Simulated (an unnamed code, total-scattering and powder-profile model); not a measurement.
**BiN: G(r) from the structure**

Space group Fm-3m (no. 225), a = 5.0834 Å.

```
site  atom    x  y  z
  4b    Bi  1/2  0  0
  4a     N    0  0  0
```

A made-up structure: cell and coordinates come from a PBEsol relaxation of a made-up starting structure.

Simulated PDF in the usual small-box form: Gaussian pair peaks weighted by bi bj/⟨b⟩² (atomic numbers for X-rays), the baseline −4πρ₀r, resolution damping and a Fourier cut at Qmax. Settings: neutron weights, Uiso Bi 0.0041, N 0.0086 Å², Qmax 40 Å⁻¹, Qdamp 0.01 Å⁻¹, Qbroad 0.017 Å⁻¹, δ₂ 0 Å², r up to 15.0 Å.

Predict G(r) up to 15 Å.

| maximum (Å) | G (Å⁻²) | heaviest pairs near it |
| --- | --- | --- |
| 2.54 | 6.4 | Bi–N 2.542 Å, 6 per Bi on average |
| 3.59 | 9.5 | N–N 3.595 Å, 12 per N on average; Bi–Bi 3.595 Å, 12 per Bi on average |

Weights bi bj/⟨b⟩² an atom pair: Bi–Bi 0.91, Bi–N 1.00, N–N 1.09.

Maxima of clear prominence from the shortest distance on, r in Å (G in Å⁻²): 2.54 (6.4), 3.59 (9.5), 4.40 (3.0), 5.08 (0.4), 5.68 (10.5), 6.23 (9.3), 7.19 (0.6), 7.62 (8.0), 8.04 (4.7), 8.43 (3.6), 9.17 (2.5), 9.51 (11.0), 10.49 (8.4), 10.78 (4.5), 11.65 (6.2), 12.96 (11.5), 13.71 (9.3), 14.82 (4.0).

r (Å), G (Å⁻²) and a bar from the least value:
```
     0.90      -0.69 #############
     1.05      -0.80 #############
     1.35      -1.03 #############
     1.50      -1.15 #############
     1.65      -1.26 ############
     1.95      -1.49 ############
     2.10      -1.60 ############
     2.40       1.95 ##################
     2.55       6.36 #########################
     2.70       1.04 ################
     3.00      -2.29 ###########
     3.15      -2.39 ###########
     3.30      -2.04 ###########
     3.60       9.44 ##############################
     3.75       1.42 #################
     3.90      -2.59 ##########
     4.20      -1.93 ###########
     4.35       2.42 ###################
     4.65      -2.97 ##########
     4.80      -3.45 #########
     4.95      -1.81 ############
     5.25      -2.69 ##########
     5.40      -3.37 #########
     5.55       3.17 ####################
     5.85       0.66 ################
     6.00      -2.46 ###########
     6.15       6.12 #########################
     6.45      -3.05 ##########
     6.60      -4.92 #######
     6.90      -4.99 ######
     7.05      -2.76 ##########
     7.20       0.55 ###############
     7.50       1.96 ##################
     7.65       7.65 ###########################
     7.80      -0.57 ##############
     8.10       3.05 ####################
     8.25      -1.69 ############
     8.40       3.31 ####################
     8.70      -4.01 ########
     8.85      -3.54 #########
     9.00      -2.94 ##########
     9.30       0.48 ###############
     9.45       8.66 #############################
     9.75      -5.47 ######
     9.90      -7.28 ###
    10.05      -6.46 ####
    10.35       1.02 ################
    10.50       8.27 ############################
    10.65       2.72 ###################
    10.95      -0.56 ##############
    11.10      -0.22 ##############
    11.25      -1.86 ############
    11.55       3.10 ####################
    11.70       5.09 #######################
    12.00      -3.49 #########
    12.15      -8.02 #
    12.30      -6.64 ####
    12.60      -1.39 ############
    12.75       1.64 #################
    12.90       9.33 ##############################
    13.20       0.45 ###############
    13.35      -5.88 #####
    13.50      -5.04 ######
    13.80       7.24 ##########################
    13.95       2.57 ###################
    14.25      -8.90 
    14.40      -5.48 ######
    14.55       0.79 ################
    14.85       3.86 #####################
    15.00       2.75 ###################
```

The run (unnamed code, cell relaxation, PBEsol, BiN, 2 atoms, k-mesh 9×9×9, cutoff 420 eV) took 2.7 s on 4 threads of Arm Neoverse V1, shared host.

[Logs are printed without paths, hosts, clocks, repeated set-up lines and the standing remarks that a program may print on its own settings, such as how far it seeks lower states.]

[A formula made up here can match a known compound.]
